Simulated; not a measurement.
## Honeycomb AlAs monolayer in a perpendicular field

What dipole does a perpendicular field induce in the honeycomb AlAs monolayer, and does the gap follow? A positive field points along +c.

Program: an electronic-structure code. Level of theory: plane-wave DFT, PBE-D3(BJ), built-in PAW (set soft_1); PAW set soft_1. Results are calculated unless marked as measured.

### 1. Set-up

The cell holds 2 atoms: 1 As and 1 Al. Its edges and angles: a = 4.070 Å, b = 4.070 Å, c = 32.000 Å, α = 90.0°, β = 90.0°, γ = 120.0°. Vacuum lies along c.

### 2. Relaxation

The starting cell is a guess, so the in-plane lattice and the atoms are relaxed first, with the slab cut off from its images along the normal.

Input file input.yaml:

```yaml
crystal:
  lattice:
    - [4.07, 0.0, 0.0]
    - [-2.035, 3.5247233934, 0.0]
    - [0.0, 0.0, 31.9999999995]
  atoms:
    - { symbol: As, position: [0.6666666667, 0.3333333333, 0.4921875] }
    - { symbol: Al, position: [0.3333333333, 0.6666666667, 0.5078125] }
  periodic: [true, true, false]
kpoints:
  mp_grid: { grid: [12, 12, 1] }
hamiltonian:
  xc: pbe
  dispersion: d3bj
  pseudopotentials: { kind: paw, paw: { folder: soft_1 } }
scf:
  occupations: { method: fermi_dirac, width: 0.05 }
  convergence: { dr2_threshold: 1.0e-09 }
relax:
  f_tol: 0.004
  max_steps: 90
  cell: {}
output:
  write_potential: true
  write_density: true
  volumetric_format: npy
```

Command:

```
$ dft run input.yaml --threads 2 --pin off --max-ram 3072MiB --backend cpu --events-out ev --progress --plain --runs-dir out
```

Numbers of over 12 decimals in the logs are rounded to 6 here.

The program printed:

```text
Warning: relax.cell: scf.convergence.dr2_threshold = 1e-9 eV is looser than the 1.81405895691e-10 eV advised for a relaxation that steers and ends on the stress (1e-10 eV for each atom of the cell: 2, times the square of relax.cell.stress_2d_tol = 0.05 N/m over 10.5 Å (the atoms' height at the walk's start and 5 Å past either face), 4.762e-2 GPa, over a crystal's default 0.05). What an SCF threshold leaves in a stress goes as its square root, and in the free energy as the threshold itself, and one threshold admits the most on a small cell: [figures from the program's tests cut] Set scf.convergence.dr2_threshold to 1.81405895691e-10 eV or tighter. [rest of the remark cut]
Engine: dft, aarch64-unknown-linux-gnu
Pseudopotentials: kind: paw
Pseudopotential: As, paw, valence charge 15, recommended cutoff 420 eV (normal), soft_1/As.paw
Pseudopotential: Al, paw, valence charge 3, recommended cutoff 420 eV (normal), soft_1/Al.paw
Functional definition: PBE
  parameter kappa = 0.804
  parameter beta = 0.066725
  exchange = pbe_x(kappa = kappa, mu = beta*pi^2/3)
  correlation = pbe_c(beta = beta)
Crystal: 2 atoms, lattice volume = 459.060 Å³
Basis set: ecut = 420 eV, 8963 PW (Γ), exchange–correlation on 60×60×432 points (8 copies of the dense FFT grid, shifted against one another)
Bands: 13, of which v1, the nominal top of the filled ones, is band 9 counted from 1 (8 counted from 0)
Symmetry: 6 space group operations
Space group: P3m1 (ITA 156), of the structure as read, at distance tolerance 7.7e-5 Å
k-points: 19 of 144 (time reversal used)
Non-local potential: As, projectors of the file, l = 0: 2, l = 1: 2, l = 2: 3, l = 3: 1
Non-local potential: Al, projectors of the file, l = 0: 2, l = 1: 2, l = 2: 1
PAW form: soft (Blöchl's): semilocal exchange-correlation on the pseudo side does not see the compensation charge
PAW one-centre angular grid: As, 590 points (default); XC on 64 Gauss nodes
PAW one-centre angular grid: Al, 110 points (default); XC on 64 Gauss nodes
Initial density: superposition of atomic densities (neutral atoms: chi_scale 0, normalization atom)
Initial wavefunctions: pseudopotential atomic-orbital guess
Functional: x = pbe(κ = 0.804, μ = 0.219515), c = pbe(β = 0.066725)
SCF iter   1: F=—  HF=-5394.333324 eV  |F-HF|=—  |Δ(HF+E_count)|=         —  Δρ=1.34e-2  dr2=1.77e0  ethr=3.10e-3  ⟨swp⟩=10.8  Hψ=2220  notcnv=0
preconditioner: auto → none  [insulator: Δε(μ)=1.919 eV  Ē_g=9.207 eV  σ=0.050 eV  W_gap=1.00  n_scr=16 (ndim 8)  ℏωp=4.9 eV  f_vac=0.816  D(μ)=0.00/eV (n_scr^D=0)  ε∞_Penn≈1.3]
SCF iter   2: F=—  HF=-5394.066684 eV  |F-HF|=—  |Δ(HF+E_count)|=   2.67e-1  Δρ=7.02e-3  dr2=1.04e0  ethr=3.10e-3  ⟨swp⟩=4.8  Hψ=718  notcnv=0
SCF iter   3: F=—  HF=-5393.925401 eV  |F-HF|=—  |Δ(HF+E_count)|=   1.41e-1  Δρ=4.35e-3  dr2=2.97e-1  ethr=3.10e-3  ⟨swp⟩=4.2  Hψ=906  notcnv=0
SCF iter   4: F=—  HF=-5393.876533 eV  |F-HF|=—  |Δ(HF+E_count)|=   4.89e-2  Δρ=2.09e-3  dr2=4.07e-2  ethr=1.65e-3  ⟨swp⟩=3.1  Hψ=552  notcnv=0
SCF iter   5: F=—  HF=-5393.869817 eV  |F-HF|=—  |Δ(HF+E_count)|=   6.72e-3  Δρ=4.65e-4  dr2=1.04e-3  ethr=2.26e-4  ⟨swp⟩=3.9  Hψ=485  notcnv=0
SCF iter   6: F=—  HF=-5393.869792 eV  |F-HF|=—  |Δ(HF+E_count)|=   2.57e-5  Δρ=9.24e-5  dr2=3.76e-5  ethr=5.79e-6  ⟨swp⟩=3.1  Hψ=431  notcnv=0
SCF iter   7: F=—  HF=-5393.869817 eV  |F-HF|=—  |Δ(HF+E_count)|=   2.57e-5  Δρ=1.60e-5  dr2=1.66e-6  ethr=2.09e-7  ⟨swp⟩=2.7  Hψ=366  notcnv=0
SCF iter   8: F=—  HF=-5393.869832 eV  |F-HF|=—  |Δ(HF+E_count)|=   1.43e-5  Δρ=1.58e-6  dr2=9.56e-9  ethr=9.24e-9  ⟨swp⟩=2.6  Hψ=354  notcnv=0
SCF iter   9: F=—  HF=-5393.869832 eV  |F-HF|=—  |Δ(HF+E_count)|=  9.19e-10  Δρ=4.71e-7  dr2=1.45e-9  ethr=5.56e-12  ⟨swp⟩=12.0  Hψ=1681  notcnv=0
SCF iter  10: F=-5393.869832 eV  HF=-5393.869832 eV  |F-HF|=2.04e-10  |Δ(HF+E_count)|=  8.57e-10  Δρ=1.52e-7  dr2=2.89e-10  ethr=5.56e-12  ⟨swp⟩=8.4  Hψ=1251  notcnv=0
SCF 1 converged in 10 iterations: F = -5393.869832 eV  dr2 = 2.89e-10
  greatest PAW one-centre occupation: 0.999 electrons in one spin orbital (limit 2), on the As atom at site 0 (counted from 0), in its partial waves of l = 2
relax step   1: F+E_penalty+E_count = -5393.86983151 eV  Δ(F+E_penalty+E_count) = +0.000e0 eV  max|allowed force component| = 1.162e-1 eV/Å  Δτ_max = 0.0000 Å  P = -0.770 N/m  Ω = 459.060 Å³  fix = [c, alpha, beta]  reactions: c +0.000 N/m  (10 SCF iters, accepted)
Crystal: 2 atoms, lattice volume = 454.971 Å³
Basis set: ecut = 420 eV, 8903 PW (Γ), exchange–correlation on 60×60×432 points (8 copies of the dense FFT grid, shifted against one another)
Initial density: handed on by an earlier stage of this run
Initial wavefunctions: those handed on with the density
iter 1 solved again at ethr=2.88e-6 eV; its pass at ethr=3.10e-3 eV (dr2=5.19e-4 eV) is discarded
SCF iter   1: F=—  HF=-5393.876085 eV  |F-HF|=—  |Δ(HF+E_count)|=         —  Δρ=2.56e-4  dr2=4.95e-4  ethr=2.88e-6  ⟨swp⟩=3.5  Hψ=2045  notcnv=0
preconditioner: auto → none  [insulator: Δε(μ)=1.768 eV  Ē_g=8.618 eV  σ=0.050 eV  W_gap=1.00  n_scr=16 (ndim 8)  ℏωp=4.9 eV  f_vac=0.831  D(μ)=0.00/eV (n_scr^D=0)  ε∞_Penn≈1.3]
SCF iter   2: F=—  HF=-5393.875932 eV  |F-HF|=—  |Δ(HF+E_count)|=   1.53e-4  Δρ=9.29e-5  dr2=3.91e-5  ethr=2.75e-6  ⟨swp⟩=2.1  Hψ=330  notcnv=0
SCF iter   3: F=—  HF=-5393.875951 eV  |F-HF|=—  |Δ(HF+E_count)|=   1.88e-5  Δρ=4.52e-5  dr2=3.27e-5  ethr=2.17e-7  ⟨swp⟩=3.4  Hψ=465  notcnv=0
SCF iter   4: F=—  HF=-5393.875949 eV  |F-HF|=—  |Δ(HF+E_count)|=   1.94e-6  Δρ=2.45e-5  dr2=1.65e-5  ethr=1.81e-7  ⟨swp⟩=2.2  Hψ=318  notcnv=0
SCF iter   5: F=—  HF=-5393.875946 eV  |F-HF|=—  |Δ(HF+E_count)|=   2.49e-6  Δρ=9.51e-6  dr2=1.37e-6  ethr=9.15e-8  ⟨swp⟩=2.1  Hψ=294  notcnv=0
SCF iter   6: F=—  HF=-5393.875960 eV  |F-HF|=—  |Δ(HF+E_count)|=   1.34e-5  Δρ=2.73e-6  dr2=1.76e-7  ethr=7.63e-9  ⟨swp⟩=2.0  Hψ=319  notcnv=0
SCF iter   7: F=-5393.875960 eV  HF=-5393.875960 eV  |F-HF|=4.00e-11  |Δ(HF+E_count)|=   2.39e-8  Δρ=3.80e-7  dr2=9.64e-10  ethr=5.56e-12  ⟨swp⟩=11.7  Hψ=2037  notcnv=0
SCF 2 converged in 7 iterations: F = -5393.875960 eV  dr2 = 9.64e-10
relax step   2: F+E_penalty+E_count = -5393.87595956 eV  Δ(F+E_penalty+E_count) = -6.128e-3 eV  max|allowed force component| = 6.052e-2 eV/Å  Δτ_max = 0.0088 Å  P = -0.358 N/m  Ω = 454.971 Å³  energy of the carried Pulay correction = +5.063e-5 eV  fix = [c, alpha, beta]  reactions: c -0.000 N/m  (7 SCF iters, accepted)
Crystal: 2 atoms, lattice volume = 451.519 Å³
Basis set: ecut = 420 eV, 8867 PW (Γ), exchange–correlation on 60×60×432 points (8 copies of the dense FFT grid, shifted against one another)
iter 1 solved again at ethr=2.41e-6 eV; its pass at ethr=3.10e-3 eV (dr2=4.35e-4 eV) is discarded
SCF iter   1: F=—  HF=-5393.877873 eV  |F-HF|=—  |Δ(HF+E_count)|=         —  Δρ=2.40e-4  dr2=4.09e-4  ethr=2.41e-6  ⟨swp⟩=3.3  Hψ=2016  notcnv=0
preconditioner: auto → none  [insulator: Δε(μ)=1.819 eV  Ē_g=8.672 eV  σ=0.050 eV  W_gap=1.00  n_scr=16 (ndim 8)  ℏωp=4.9 eV  f_vac=0.832  D(μ)=0.00/eV (n_scr^D=0)  ε∞_Penn≈1.3]
SCF iter   2: F=—  HF=-5393.877754 eV  |F-HF|=—  |Δ(HF+E_count)|=   1.19e-4  Δρ=8.85e-5  dr2=2.80e-5  ethr=2.27e-6  ⟨swp⟩=2.3  Hψ=343  notcnv=0
SCF iter   3: F=—  HF=-5393.877776 eV  |F-HF|=—  |Δ(HF+E_count)|=   2.17e-5  Δρ=3.42e-5  dr2=8.75e-6  ethr=1.56e-7  ⟨swp⟩=3.3  Hψ=477  notcnv=0
SCF iter   4: F=—  HF=-5393.877778 eV  |F-HF|=—  |Δ(HF+E_count)|=   1.59e-6  Δρ=1.98e-5  dr2=1.50e-5  ethr=4.86e-8  ⟨swp⟩=2.4  Hψ=326  notcnv=0
SCF iter   5: F=—  HF=-5393.877775 eV  |F-HF|=—  |Δ(HF+E_count)|=   2.73e-6  Δρ=5.30e-6  dr2=1.88e-7  ethr=4.86e-8  ⟨swp⟩=2.1  Hψ=302  notcnv=0
SCF iter   6: F=—  HF=-5393.877788 eV  |F-HF|=—  |Δ(HF+E_count)|=   1.32e-5  Δρ=1.17e-6  dr2=5.62e-9  ethr=1.04e-9  ⟨swp⟩=3.6  Hψ=471  notcnv=0
SCF iter   7: F=—  HF=-5393.877788 eV  |F-HF|=—  |Δ(HF+E_count)|=   4.61e-9  Δρ=2.91e-7  dr2=1.09e-9  ethr=5.56e-12  ⟨swp⟩=11.3  Hψ=1555  notcnv=0
SCF iter   8: F=-5393.877788 eV  HF=-5393.877788 eV  |F-HF|=6.82e-11  |Δ(HF+E_count)|=  1.77e-10  Δρ=7.83e-8  dr2=1.06e-10  ethr=5.56e-12  ⟨swp⟩=8.4  Hψ=1216  notcnv=0
SCF 3 converged in 8 iterations: F = -5393.877788 eV  dr2 = 1.06e-10
relax step   3: F+E_penalty+E_count = -5393.87778827 eV  Δ(F+E_penalty+E_count) = -1.829e-3 eV  max|allowed force component| = 6.961e-3 eV/Å  Δτ_max = 0.0100 Å  P = +0.032 N/m  Ω = 451.519 Å³  energy of the carried Pulay correction = +9.374e-5 eV  fix = [c, alpha, beta]  reactions: c +0.000 N/m  (8 SCF iters, accepted)
[...]
relax step   4: F+E_penalty+E_count = -5393.87781882 eV  Δ(F+E_penalty+E_count) = -3.055e-5 eV  max|allowed force component| = 4.301e-3 eV/Å  Δτ_max = 0.0018 Å  P = +0.011 N/m  Ω = 451.869 Å³  energy of the carried Pulay correction = +8.935e-5 eV  fix = [c, alpha, beta]  reactions: c +0.000 N/m  (6 SCF iters, accepted)
[...]
relax step   5: F+E_penalty+E_count = -5393.87782795 eV  Δ(F+E_penalty+E_count) = -9.134e-6 eV  max|allowed force component| = 1.520e-4 eV/Å  Δτ_max = 0.0022 Å  P = -0.000 N/m  Ω = 452.149 Å³  energy of the carried Pulay correction = +8.585e-5 eV  fix = [c, alpha, beta]  reactions: c -0.000 N/m  (6 SCF iters, accepted)
Basis set: ecut = 420 eV, 8867 PW (Γ), exchange–correlation on 54×54×432 points (8 copies of the dense FFT grid, shifted against one another)
Initial wavefunctions: pseudopotential atomic-orbital guess (no wavefunctions were taken with the density)
iter 1 solved again at ethr=5.18e-7 eV; its pass at ethr=3.10e-3 eV (dr2=9.33e-5 eV) is discarded
SCF iter   1: F=—  HF=-5393.877754 eV  |F-HF|=—  |Δ(HF+E_count)|=         —  Δρ=3.24e-6  dr2=1.06e-8  ethr=5.18e-7  ⟨swp⟩=5.0  Hψ=3017  notcnv=0
eigensolver tolerance schedule: the retry pair's looser diagonalisation over-reported the residual by 8827.88 of it (diagonalisation noise at an unbounded share of the residual, at the tolerance the schedule requests for it); recorded, not acted on — ethr = c·dr2/N_el stays at c = 1.0e-1
preconditioner: auto → none  [insulator: Δε(μ)=1.799 eV  Ē_g=8.666 eV  σ=0.050 eV  W_gap=1.00  n_scr=16 (ndim 8)  ℏωp=4.9 eV  f_vac=0.832  D(μ)=0.00/eV (n_scr^D=0)  ε∞_Penn≈1.3]
SCF iter   2: F=—  HF=-5393.877747 eV  |F-HF|=—  |Δ(HF+E_count)|=   6.77e-6  Δρ=1.72e-6  dr2=7.05e-9  ethr=5.87e-11  ⟨swp⟩=4.6  Hψ=680  notcnv=0
SCF iter   3: F=—  HF=-5393.877747 eV  |F-HF|=—  |Δ(HF+E_count)|=   1.23e-8  Δρ=9.38e-7  dr2=1.01e-8  ethr=3.91e-11  ⟨swp⟩=2.6  Hψ=353  notcnv=0
SCF iter   4: F=-5393.877747 eV  HF=-5393.877747 eV  |F-HF|=6.69e-10  |Δ(HF+E_count)|=  5.11e-10  Δρ=4.27e-7  dr2=4.41e-10  ethr=5.56e-12  ⟨swp⟩=14.5  Hψ=2172  notcnv=0
SCF 6 converged in 4 iterations: F = -5393.877747 eV  dr2 = 4.41e-10
relax step   6: F+E_penalty+E_count = -5393.87774725 eV  Δ(F+E_penalty+E_count) = +8.070e-5 eV  max|allowed force component| = 1.529e-4 eV/Å  Δτ_max = 0.0000 Å  P = -0.001 N/m  Ω = 452.149 Å³  fix = [c, alpha, beta]  reactions: c -0.000 N/m  stress off target by 1.39e-3 N/m on what of the cell is left free  SCF on the basis re-selected at this cell (its energy is not comparable with the rows above)  (4 SCF iters)
basis re-selected at this cell: Δ(F+E_penalty+E_count) = +8.070e-5 eV, ΔP = -0.001 N/m vs the last step (what re-selecting the basis moved, of the pressure what is left beyond the Pulay correction that the steps carried, after the strain that the cell walked since its last selection, with what the two solves' SCF thresholds leave and, on support functions, any second-order correction that the steps lacked; it is no measure of the basis error at this ecutwfc). The dense FFT grid was sized anew with the basis: this SCF ran on 27×27×216 points, the steps before it on 30×30×216, so part of this shift can come from that change (see relax.cell in the input reference). [rest of the remark cut]
WARN: The output density's exchange-correlation potential varies sharply where the density is thin. Do not read a vacuum level from v_tot or v_xc, or from such a field of the output density. On a cell that repeats whose density bears no net charge and no dipole along the vacuum's axis use v_es (v_loc + v_h of the components); under efield.dipole_correction with no amplitude use v_es + v_field, which holds any externa [...]
SCF converged after 4 iterations
Free energy (F): -5393.877747 eV
Harris-Foulkes:  -5393.877747 eV  (|F-HF|=6.69e-10)
Internal energy: -5393.877747 eV  (E = F + TS)
E sigma→0 (E₀):  -5393.877747 eV
Fermi energy:    -4.265162 eV
--- Per-component energies (eV) ---
  E_band       = -468.875124
  E_kinetic    = 118.446224
  E_local      = -17632.909639  (includes V_loc(G=0)·N_el)
  E_nonlocal   = -383.005860
  E_hartree    = 8822.688915
  E_xc         = -106.719704
  E_vxc        = -100.968946  (∫ρ·V_xc dr)
  E_paw        = -2482.884898  (= ΣΔE_a)
  E_vpaw       = -115.815224  (= ΣTr[D̂ρ^β])
  E_aug_tail   = -0.000007  (compensation charges beyond the density's cutoff)
  E_ewald      = 6270.770197
  E_disp       = -0.262974  (pairwise vdW)
  E_smearing   = -0.000000  (= −TS)
  E_closure    = -0.000000  (closes the sum)
  Σ components = -5393.877747   (vs F -5393.877747, Δ=0.00e0)
--- Forces (eV/Å), atoms counted from 1 ---
  atom   1  As     0.00000000     0.00000000     0.00015802
  atom   2  Al     0.00000000    -0.00000000    -0.00014778
  max |Σ_I F_I| component: 1.02e-5 eV/Å
--- 2D stress c σ (N/m, compression-positive) ---
       -0.001388       0.000000       0.000000
        0.000000      -0.001388       0.000000
        0.000000       0.000000      -0.000000
  P = ½ c Tr σ = -0.0014 N/m
--- Band table (eV; the first three rows and the last of 19) ---
  k-point 0: bands = [... 5 lower, -16.0716, -7.2548, -5.7310, -5.7310, -3.3949, -1.4739, -0.4133, -0.4133]
  k-point 1: bands = [... 5 lower, -16.0157, -7.2309, -6.2631, -5.8313, -2.9501, -1.3545, -0.5094, -0.1993]
  k-point 2: bands = [... 5 lower, -15.8539, -7.5832, -6.7683, -6.0761, -2.4543, -1.3135, -0.2266, 0.0853]
  k-point 18: bands = [... 5 lower, -14.7787, -10.1092, -8.3990, -5.1936, -3.0318, -0.1751, 1.1823, 1.8136]
  the weakly bound empty levels are not read free of the cell's end (no_gap_told)
--- Relaxed structure (5 steps of the walk, 5 accepted, 1 SCFs on fresh bases) ---
  F+E_penalty+E_count = -5393.87774725 eV   max|allowed force component| = 1.529e-4 eV/Å   (the final SCF, on the basis selected at the relaxed cell)
  cell:  # Å, volume = 452.1490 Å³
    - [4.039248, -2.2761290181363104e-18, 0]
    - [-2.019624, 3.498091, 0]
    - [0, 0, 31.9999999995]
  atoms:
    - { symbol: As, position: [0.666667, 0.333333, 0.492903] }
    - { symbol: Al, position: [0.333333, 0.666667, 0.507097] }
```

Wall time 29 s (2 threads of Arm Neoverse V2, shared host); peak memory 0.58 GiB; 56 s of CPU time.

Step by step:

```tsv
step	energy less that of the first step (eV)	largest force component (eV/Å)	volume (Å³)
1	0.0000	0.1162	459.06
2	-0.0061	0.0605	454.97
3	-0.0080	0.0070	451.52
4	-0.0080	0.0043	451.87
5	-0.0080	0.0002	452.15
6*	-0.0079	0.0002	452.15
```

Relaxation steps marked * repeat the geometry before them on a plane-wave basis chosen anew for their cell, so energy and pressure can jump there.

The run keeps the 6 symmetry operations that it works with, so distortions that break them were not tested.

```tsv
cell as run	before	after	change
a (Å)	4.070	4.039	-0.8 %
b (Å)	4.070	4.039	-0.8 %
```

The atoms that moved most (Å, along periodic axes as changes of fractional coordinates times the final cell, across vacuum about the mean position):

```tsv
atom	dx	dy	dz	length
As1	0.000	0.000	0.023	0.023
Al2	0.000	0.000	-0.023	0.023
```

The relaxed structure:

```xyz
2
Lattice="4.0392 0.0000 0.0000 -2.0196 3.4981 0.0000 0.0000 0.0000 32.0000" Properties=species:S:1:pos:R:3
As    2.0196    1.1660   15.7729
Al    0.0000    2.3321   16.2271
```

The lattice constant a goes from 4.070 to 4.039 Å.

(Continued in part 2 of 2.)

[Logs are printed without paths, hosts, clocks, repeated set-up lines and the standing remarks that a program may print on its own settings, such as how far it seeks lower states.]

[Hosts, paths, dates, database ids (printed as entryN), source tags and the programs' standing remarks are cut or masked in the printed files.]

[Maps of the electrostatic potential energy from the program leave out the sawtooth potential of an applied field or a dipole correction, so their vacuum need not be flat; planar profiles and work functions include it.]
